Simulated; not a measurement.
# Sc2NS2 MXene monolayer in a perpendicular field

What dipole does a perpendicular field induce in the Sc2NS2 MXene monolayer? A positive field points along +c.

Program: an electronic-structure code. Level of theory: plane-wave DFT, PBE-D3(BJ), built-in PAW, in the first sound run; inputs show where later runs differ. Results are calculated unless marked as measured.

**1. Starting point**

The cell holds 5 atoms: 2 S, 2 Sc and 1 N. Cell: a = 3.155 Å, b = 3.155 Å, c = 43.244 Å, α = 90.0°, β = 90.0°, γ = 120.0°. Vacuum lies along c.

**2. Relaxing the slab**

The starting cell is a guess, so the in-plane lattice and the atoms are relaxed first, with the slab cut off from its images along the normal.

Input file input.yaml:

```yaml
crystal:
  lattice:
    - [3.15458, 0.0, 0.0]
    - [-1.57729, 2.7319464183, 0.0]
    - [0.0, 0.0, 43.2441631042]
  atoms:
    - { symbol: S, position: [0.3333333333, 0.6666666667, 0.4289596253] }
    - { symbol: Sc, position: [0.6666666667, 0.3333333333, 0.471216619], spin: 1.0 }
    - { symbol: "N", position: [0.0, 0.0, 0.5] }
    - { symbol: Sc, position: [0.3333333333, 0.6666666667, 0.528783381], spin: 1.0 }
    - { symbol: S, position: [0.6666666667, 0.3333333333, 0.5710403747] }
  periodic: [true, true, false]
magnetization:
  spin_polarized: true
kpoints:
  mp_grid: { grid: [12, 12, 1] }
hamiltonian:
  xc: pbe
  dispersion: d3bj
scf:
  occupations: { method: fermi_dirac, width: 0.05 }
  convergence: { dr2_threshold: 1.0e-09 }
relax:
  f_tol: 0.004
  max_steps: 90
  cell: {}
output:
  write_potential: true
  write_density: true
  volumetric_format: npy
```

The run is started by

```bash
dft run input.yaml --threads 4 --pin off --max-ram 6144MiB --backend cpu --events-out ev --progress --plain --runs-dir out
```

Numbers of over 12 decimals in the logs are rounded to 6 here.

What it wrote:

```text
Warning: relax.cell: scf.convergence.dr2_threshold = 1e-9 eV is looser than the 1.91839896452e-10 eV advised for a relaxation that steers and ends on the stress (1e-10 eV for each atom of the cell: 5, times the square of relax.cell.stress_2d_tol = 0.05 N/m over 16.1 Å (the atoms' height at the walk's start and 5 Å past either face), 3.097e-2 GPa, over a crystal's default 0.05). What an SCF threshold leaves in a stress goes as its square root, and in the free energy as the threshold itself, and one threshold admits the most on a small cell: [figures from the program's tests cut] Set scf.convergence.dr2_threshold to 1.91839896452e-10 eV or tighter. [rest of the remark cut]
Engine: dft, x86_64-unknown-linux-gnu
Pseudopotentials: kind: paw
Pseudopotential: S, paw, valence charge 6, recommended cutoff 420 eV (normal), S.paw
Pseudopotential: Sc, paw, valence charge 11, recommended cutoff 420 eV (normal), Sc.paw
Pseudopotential: N, paw, valence charge 5, recommended cutoff 420 eV (normal), N.paw
Functional definition: PBE
  parameter kappa = 0.804
  parameter beta = 0.066725
  exchange = pbe_x(kappa = kappa, mu = beta*pi^2/3)
  correlation = pbe_c(beta = beta)
Crystal: 5 atoms, lattice volume = 372.684 Å³
Basis set: ecut = 420 eV, 7189 PW (Γ), exchange–correlation on 48×48×600 points (8 copies of the dense FFT grid, shifted against one another)
Bands: 26, of which v1, the nominal top of the filled ones, is band 20 counted from 1 (19 counted from 0)
Symmetry: 12 space group operations
Space group: P-3m1 (ITA 164), of the structure as read, at distance tolerance 7.2e-5 Å
Magnetic group: BNS 164.85 (UNI 1315), of the structure as read, at distance tolerance 7.2e-5 Å
k-points: 19 of 144
Non-local potential: S, projectors of the file, l = 0: 2, l = 1: 2, l = 2: 2
Non-local potential: Sc, projectors of the file, l = 0: 3, l = 1: 2, l = 2: 3, l = 3: 1
Non-local potential: N, projectors of the file, l = 0: 2, l = 1: 2, l = 2: 1
PAW form: soft (Blöchl's): semilocal exchange-correlation on the pseudo side does not see the compensation charge
PAW one-centre angular grid: S, 110 points (default); XC on 64 Gauss nodes
PAW one-centre angular grid: Sc, 590 points (default); XC on 64 Gauss nodes
PAW one-centre angular grid: N, 110 points (default); XC on 64 Gauss nodes
Initial density: superposition of atomic densities (neutral atoms: chi_scale 0, normalization atom)
Starting moments: Σ|m| = 2 μB on 2 of 5 sites
Initial wavefunctions: pseudopotential atomic-orbital guess
Functional: x = pbe(κ = 0.804, μ = 0.219515), c = pbe(β = 0.066725)
SCF iter   1: F=—  HF=-6470.716309 eV  |F-HF|=—  |Δ(HF+E_count)|=         —  Δρ=2.76e-2 (↑2.76e-2 ↓2.51e-2)  dr2=1.62e1  dr2_m=4.29e-1  M=0.544 μB ∫|m|=0.709 μB  β_m=0.30  ethr=3.10e-3  ⟨swp⟩=11.7  Hψ=7163  notcnv=0
Mixer restart at iter 1: flushing history
preconditioner: auto → LDOS  [metal: Δε(μ)=0.006 eV  Ē_g=9.269 eV  σ=0.050 eV  W_gap=0.03  n_scr=24 (ndim 8)  ℏωp=9.2 eV  f_vac=0.764  D(μ)=3.26/eV (n_scr^D=16)]
spin=Collinear: LDOS preconditioning applied to the charge; magnetization (m = ρ↑ − ρ↓) channel mixes plain (no charge-response kernel on spin).
SCF iter   2: F=—  HF=-6467.771026 eV  |F-HF|=—  |Δ(HF+E_count)|=    2.95e0  Δρ=1.30e-2 (↑1.30e-2 ↓1.01e-2)  dr2=1.72e0  dr2_m=2.56e-1  M=0.343 μB ∫|m|=0.560 μB  β_m=0.37  ethr=3.10e-3  ⟨swp⟩=4.1  Hψ=2450  notcnv=0  defer=41
SCF iter   3: F=—  HF=-6467.675635 eV  |F-HF|=—  |Δ(HF+E_count)|=   9.54e-2  Δρ=7.16e-3 (↑7.16e-3 ↓5.99e-3)  dr2=1.75e-1  dr2_m=8.82e-2  M=0.231 μB ∫|m|=0.406 μB  β_m=0.60  ethr=3.10e-3  ⟨swp⟩=3.3  Hψ=2135  notcnv=0  defer=44
SCF iter   4: F=—  HF=-6467.857884 eV  |F-HF|=—  |Δ(HF+E_count)|=         —  Δρ=2.49e-3 (↑2.49e-3 ↓1.81e-3)  dr2=1.72e-2  dr2_m=1.28e-2  M=0.051 μB ∫|m|=0.131 μB  β_m=0.60  ethr=4.48e-4  ⟨swp⟩=3.5  Hψ=2247  notcnv=0  defer=45
SCF iter   5: F=—  HF=-6467.854079 eV  |F-HF|=—  |Δ(HF+E_count)|=   3.81e-3  Δρ=7.55e-4 (↑7.55e-4 ↓5.80e-4)  dr2=8.63e-4  dr2_m=1.33e-3  M=0.026 μB ∫|m|=0.071 μB  β_m=0.79  ethr=4.42e-5  ⟨swp⟩=3.5  Hψ=2328  notcnv=0  defer=45
SCF iter   6: F=—  HF=-6467.856160 eV  |F-HF|=—  |Δ(HF+E_count)|=   2.08e-3  Δρ=3.05e-4 (↑1.45e-4 ↓3.05e-4)  dr2=4.40e-4  dr2_m=1.23e-4  M=0.008 μB ∫|m|=0.023 μB  β_m=0.79  ethr=2.21e-6  ⟨swp⟩=3.2  Hψ=2309  notcnv=0  defer=45
SCF iter   7: F=—  HF=-6467.856177 eV  |F-HF|=—  |Δ(HF+E_count)|=   1.63e-5  Δρ=1.44e-4 (↑1.44e-4 ↓8.23e-5)  dr2=3.04e-5  dr2_m=4.01e-5  M=0.005 μB ∫|m|=0.013 μB  β_m=0.90  ethr=1.13e-6  ⟨swp⟩=2.9  Hψ=1952  notcnv=0  defer=45
SCF iter   8: F=—  HF=-6467.856228 eV  |F-HF|=—  |Δ(HF+E_count)|=   5.15e-5  Δρ=3.97e-5 (↑3.97e-5 ↓3.63e-5)  dr2=1.78e-5  dr2_m=1.19e-6  M=0.001 μB ∫|m|=0.002 μB  β_m=0.75  ethr=7.81e-8  ⟨swp⟩=3.6  Hψ=2268  notcnv=0  defer=45
SCF iter   9: F=—  HF=-6467.856225 eV  |F-HF|=—  |Δ(HF+E_count)|=   3.38e-6  Δρ=1.18e-5 (↑1.14e-5 ↓1.18e-5)  dr2=1.44e-6  dr2_m=1.20e-7  M=0.000 μB ∫|m|=0.001 μB  β_m=0.83  ethr=4.58e-8  ⟨swp⟩=2.9  Hψ=1923  notcnv=0  defer=45
SCF iter  10: F=—  HF=-6467.856225 eV  |F-HF|=—  |Δ(HF+E_count)|=   3.42e-7  Δρ=2.79e-6 (↑2.12e-6 ↓2.79e-6)  dr2=8.67e-8  dr2_m=6.16e-9  M=0.000 μB ∫|m|=0.000 μB  β_m=0.75  ethr=3.70e-9  ⟨swp⟩=3.6  Hψ=2293  notcnv=0  defer=45
SCF iter  11: F=—  HF=-6467.856225 eV  |F-HF|=—  |Δ(HF+E_count)|=   3.67e-8  Δρ=9.54e-7 (↑9.31e-7 ↓9.54e-7)  dr2=3.00e-9  dr2_m=2.22e-9  M=0.000 μB ∫|m|=0.000 μB  β_m=0.84  ethr=2.22e-10  ⟨swp⟩=3.1  Hψ=2008  notcnv=0  defer=45
SCF iter  12: F=—  HF=-6467.856225 eV  |F-HF|=—  |Δ(HF+E_count)|=   4.17e-8  Δρ=4.35e-7 (↑4.35e-7 ↓3.73e-7)  dr2=4.38e-10  dr2_m=4.69e-10  M=0.000 μB ∫|m|=0.000 μB  β_m=0.92  ethr=7.69e-12  ⟨swp⟩=4.1  Hψ=2514  notcnv=0  defer=45
SCF iter  13: F=—  HF=-6467.856225 eV  |F-HF|=—  |Δ(HF+E_count)|=   3.47e-9  Δρ=2.15e-7 (↑2.09e-7 ↓2.15e-7)  dr2=2.51e-10  dr2_m=1.28e-10  M=0.000 μB ∫|m|=0.000 μB  β_m=0.96  ethr=1.12e-12  ⟨swp⟩=3.3  Hψ=2138  notcnv=0  defer=45
SCF iter  14: F=-6467.856225 eV  HF=-6467.856225 eV  |F-HF|=2.47e-10  |Δ(HF+E_count)|=  2.21e-10  Δρ=1.52e-7 (↑1.52e-7 ↓1.39e-7)  dr2=2.27e-10  dr2_m=3.85e-11  M=0.000 μB ∫|m|=0.000 μB  ethr=1.00e-12  ⟨swp⟩=8.0  Hψ=6752  notcnv=0
WARN: the starting moments were not kept: the SCF closed with an absolute magnetisation of 2.8e-5 μB, where they sum to 2 μB in size (2 sites). That is at most 0.1 of that sum. Measured as dr2_m measures the in/out step, that magnetisation stands 1.0e-10 eV from none, at or under the dr2_threshold of 1.0e-9 eV: it is no larger than a step whose dr2_m would equal this threshold. The system may hold no moment; this SCF [...]
[...]
relax step   5: F+E_penalty+E_count = -6468.16232279 eV  Δ(F+E_penalty+E_count) = -5.821e-4 eV  max|allowed force component| = 2.523e-3 eV/Å  Δτ_max = 0.0042 Å  P = -0.025 N/m  Ω = 405.710 Å³  energy of the carried Pulay correction = -5.432e-3 eV  fix = [c, alpha, beta]  reactions: c -0.000 N/m  (8 SCF iters, accepted)
[...]
relax step   6: F+E_penalty+E_count = -6468.17067482 eV  Δ(F+E_penalty+E_count) = -8.352e-3 eV  max|allowed force component| = 2.605e-3 eV/Å  Δτ_max = 0.0000 Å  P = +0.110 N/m  Ω = 405.710 Å³  fix = [c, alpha, beta]  reactions: c +0.000 N/m  stress off target by 1.10e-1 N/m on what of the cell is left free  SCF on the basis re-selected at this cell (its energy is not comparable with the rows above)  (6 SCF iters)
[...]
relax step   7: F+E_penalty+E_count = -6468.17064869 eV  Δ(F+E_penalty+E_count) = +2.613e-5 eV  max|allowed force component| = 2.187e-3 eV/Å  Δτ_max = 0.0017 Å  P = +0.015 N/m  Ω = 406.171 Å³  energy of the carried Pulay correction = -6.964e-5 eV  fix = [c, alpha, beta]  reactions: c +0.000 N/m  (7 SCF iters, accepted)
iter 1 solved again at ethr=1.07e-7 eV; its pass at ethr=3.10e-3 eV (dr2=4.18e-5 eV) is discarded
SCF iter   1: F=—  HF=-6468.170858 eV  |F-HF|=—  |Δ(HF+E_count)|=         —  Δρ=1.11e-6 (↑1.09e-6 ↓1.11e-6)  dr2=2.32e-9  dr2_m=2.00e-11  M=-0.000 μB ∫|m|=0.000 μB  β_m=0.65  ethr=1.07e-7  ⟨swp⟩=6.7  Hψ=11390  notcnv=0
eigensolver tolerance schedule: the retry pair's looser diagonalisation over-reported the residual by 18020.00 of it (diagonalisation noise at 1.66 of the residual, at the tolerance the schedule requests for it); recorded, not acted on — ethr = c·dr2/N_el stays at c = 1.0e-1
preconditioner: auto → LDOS  [metal: Δε(μ)=0.078 eV  Ē_g=7.999 eV  σ=0.050 eV  W_gap=0.35  n_scr=22 (ndim 8)  ℏωp=8.8 eV  f_vac=0.776  D(μ)=2.19/eV (n_scr^D=12)]
spin=Collinear: LDOS preconditioning applied to the charge; magnetization (m = ρ↑ − ρ↓) channel mixes plain (no charge-response kernel on spin).
SCF iter   2: F=—  HF=-6468.170723 eV  |F-HF|=—  |Δ(HF+E_count)|=   1.35e-4  Δρ=4.51e-7 (↑4.51e-7 ↓4.25e-7)  dr2=1.94e-9  dr2_m=7.51e-12  M=-0.000 μB ∫|m|=0.000 μB  β_m=0.47  ethr=5.95e-12  ⟨swp⟩=5.9  Hψ=3867  notcnv=0
SCF iter   3: F=—  HF=-6468.170724 eV  |F-HF|=—  |Δ(HF+E_count)|=   9.23e-7  Δρ=2.93e-7 (↑2.93e-7 ↓2.93e-7)  dr2=1.72e-10  dr2_m=4.97e-12  M=-0.000 μB ∫|m|=0.000 μB  β_m=0.64  ethr=4.98e-12  ⟨swp⟩=2.2  Hψ=1345  notcnv=0
SCF iter   4: F=-6468.170726 eV  HF=-6468.170726 eV  |F-HF|=1.79e-8  |Δ(HF+E_count)|=   1.83e-6  Δρ=3.59e-8 (↑3.59e-8 ↓3.57e-8)  dr2=2.78e-11  dr2_m=6.63e-13  M=-0.000 μB ∫|m|=0.000 μB  ethr=1.00e-12  ⟨swp⟩=12.4  Hψ=7867  notcnv=0
the starting moments were not kept: the SCF closed with an absolute magnetisation of 1.6e-6 μB, where they sum to 2 μB in size (2 sites). That is at most 0.1 of that sum. Measured as dr2_m measures the in/out step, that magnetisation stands 3.1e-13 eV from none, at or under the dr2_threshold of 1.0e-9 eV: it is no larger than a step whose dr2_m would equal this threshold.
SCF 8 converged in 4 iterations: F = -6468.170726 eV  dr2 = 2.78e-11
relax step   8: F+E_penalty+E_count = -6468.17072588 eV  Δ(F+E_penalty+E_count) = -7.719e-5 eV  max|allowed force component| = 2.187e-3 eV/Å  Δτ_max = 0.0000 Å  P = +0.015 N/m  Ω = 406.171 Å³  fix = [c, alpha, beta]  reactions: c +0.000 N/m  stress off target by 1.51e-2 N/m on what of the cell is left free  SCF on the basis re-selected at this cell (its energy is not comparable with the rows above)  (4 SCF iters)
basis re-selected at this cell: Δ(F+E_penalty+E_count) = -7.719e-5 eV, ΔP = +0.000 N/m vs the last step (what re-selecting the basis moved, of the pressure what is left beyond the Pulay correction that the steps carried, after the strain that the cell walked since its last selection, with what the two solves' SCF thresholds leave and, on support functions, any second-order correction that the steps lacked; it is no m [...]
WARN: The input density's exchange-correlation potential varies sharply where the density is thin. Do not read a vacuum level from v_tot or v_xc, or from such a field of the output density. On a cell that repeats whose density bears no net charge and no dipole along the vacuum's axis use v_es (v_loc + v_h of the components); under efield.dipole_correction with no amplitude use v_es + v_field, which holds any external [...]
SCF converged after 4 iterations
Magnetization: -0.0000 μB (19.5000 up, 19.5000 down)
Absolute magnetization: 0.0000 μB (∫|ρ↑−ρ↓|, with the PAW one-centre terms)
Spin contamination: 0.0000 ħ² per cell (⟨S²⟩ above its minimum at these occupations)
Per-site moments (μB) at R_I (Å): [(-1.8903106671571954e-7, 1.043981), (-1.2109709956443465e-7, 0.942941), (3.910879089072673e-7, 0.942941), (-1.2109709959540924e-7, 0.942941), (-1.8903106664870743e-7, 1.043981)]
Free energy (F): -6468.170726 eV
Harris-Foulkes:  -6468.170726 eV  (|F-HF|=1.79e-8)
Internal energy: -6468.151920 eV  (E = F + TS)
E sigma→0 (E₀):  -6468.161323 eV
Entropy (-TS):   -0.018806 eV (-3.761 meV/atom)
Fermi energy:    -6.783755 eV
--- Per-component energies (eV) ---
  E_band       = -888.336608
  E_kinetic    = 869.488215
  E_local      = -127414.278702  (includes V_loc(G=0)·N_el)
  E_nonlocal   = 263.475397
  E_hartree    = 63082.483290
  E_xc         = -466.153166
  E_vxc        = -513.778667  (∫ρ·V_xc dr)
  E_paw        = -3236.909816  (= ΣΔE_a)
  E_vpaw       = -258.210251  (= ΣTr[D̂ρ^β])
  E_aug_tail   = 0.000112  (compensation charges beyond the density's cutoff)
  E_ewald      = 60435.210201
  E_disp       = -1.467451  (pairwise vdW)
  E_smearing   = -0.018806  (= −TS)
  E_closure    = 0.000000  (closes the sum)
  Σ components = -6468.170726   (vs F -6468.170726, Δ=0.00e0)
--- Forces (eV/Å), atoms counted from 1 ---
  atom   1  S      0.00000000    -0.00000000    -0.00157516
  atom   2  Sc    -0.00000000     0.00000000     0.00218678
  atom   3  N      0.00000000     0.00000000     0.00000000
  atom   4  Sc    -0.00000000    -0.00000000    -0.00218678
  atom   5  S     -0.00000000     0.00000000     0.00157516
  max |Σ_I F_I| component: 4.63e-18 eV/Å
--- 2D stress c σ (N/m, compression-positive) ---
        0.015082      -0.000000       0.000000
       -0.000000       0.015082      -0.000000
        0.000000      -0.000000       0.000000
  P = ½ c Tr σ = 0.0151 N/m
--- Band table (eV; the first three rows and the last of 38) ---
  k-point 0 ↑: bands = [... 16 lower, -6.4807, -6.4807, -5.7597, -5.7597, -4.2840, -4.2015, -4.2015, -3.2442, ... 2 higher]
  k-point 1 ↑: bands = [... 16 lower, -6.6451, -6.5260, -6.3141, -5.9627, -4.3855, -4.0684, -4.0137, -3.1348, ... 2 higher]
  k-point 2 ↑: bands = [... 16 lower, -7.4007, -7.0514, -6.6709, -6.3186, -4.8060, -3.7721, -3.6726, -3.1701, ... 2 higher]
  k-point 18 ↓: bands = [... 16 lower, -8.9096, -8.9096, -8.1831, -8.1831, -3.5054, -3.5054, -3.4462, -2.3621, ... 2 higher]
  the weakly bound empty levels are not read free of the cell's end (no_gap_told)
--- Relaxed structure (6 steps of the walk, 5 accepted, 2 SCFs on fresh bases) ---
  F+E_penalty+E_count = -6468.17072588 eV   max|allowed force component| = 2.187e-3 eV/Å   (the final SCF, on the basis selected at the relaxed cell)
  cell:  # Å, volume = 406.1711 Å³
    - [3.293255, 0.0, 0]
    - [-1.646628, 2.852043, 0]
    - [0, 0, 43.2441631042]
  atoms:
    - { symbol: S, position: [0.333333, 0.666667, 0.432030] }
    - { symbol: Sc, position: [0.666667, 0.333333, 0.470656] }
    - { symbol: N, position: [0, 0, 0.5] }
    - { symbol: Sc, position: [0.333333, 0.666667, 0.529344] }
    - { symbol: S, position: [0.666667, 0.333333, 0.567970] }
```

Run time: 28 s. Hardware: 4 threads of AMD EPYC 9R45, shared host; peak memory 1.1 GiB; 1.7 min of CPU time.

Step by step:

```
step  energy less that of the first step (eV)  largest force component (eV/Å)  volume (Å³)
   1                                   0.0000                          1.2308       372.68
   2                                  -0.2643                          0.6634       404.59
   3                                  -0.2016                          1.0894       409.15
   4                                  -0.3055                          0.0775       406.46
   5                                  -0.3061                          0.0025       405.71
  6*                                  -0.3144                          0.0026       405.71
   7                                  -0.3144                          0.0022       406.17
  8*                                  -0.3145                          0.0022       406.17
```

Relaxation steps marked * repeat the geometry before them on a plane-wave basis chosen anew for their cell, so energy and pressure can jump there. Relaxation step 3 was tried and not accepted.

The run keeps the 12 symmetry operations that it works with, so distortions that break them were not tested.

```
cell as run  before  after  change
      a (Å)   3.155  3.293  +4.4 %
      b (Å)   3.155  3.293  +4.4 %
```

The atoms that moved most (Å, along periodic axes as changes of fractional coordinates times the final cell, across vacuum about the mean position):

```
atom     dx     dy      dz  length
  S1  0.000  0.000   0.133   0.133
  S5  0.000  0.000  -0.133   0.133
 Sc4  0.000  0.000   0.024   0.024
 Sc2  0.000  0.000  -0.024   0.024
```

The relaxed structure:

```xyz
5
Lattice="3.2933 0.0000 0.0000 -1.6466 2.8520 0.0000 0.0000 0.0000 43.2442" Properties=species:S:1:pos:R:3
S     0.0000    1.9014   18.6828
Sc    1.6466    0.9507   20.3531
N     0.0000    0.0000   21.6221
Sc    0.0000    1.9014   22.8910
S     1.6466    0.9507   24.5614
```

Numbers from this step:

| Quantity | Value |
| --- | --- |
| energy at zero smearing | -6468.1613 eV |

The lattice constant a goes from 3.155 to 3.293 Å.

(Continued in part 2 of 4.)

[Logs are printed without paths, hosts, clocks, repeated set-up lines and the standing remarks that a program may print on its own settings, such as how far it seeks lower states.]

[Hosts, paths, dates, database ids (printed as entryN), source tags and the programs' standing remarks are cut or masked in the printed files.]

[Maps of the electrostatic potential energy from the program leave out the sawtooth potential of an applied field or a dipole correction, so their vacuum need not be flat; planar profiles and work functions include it.]
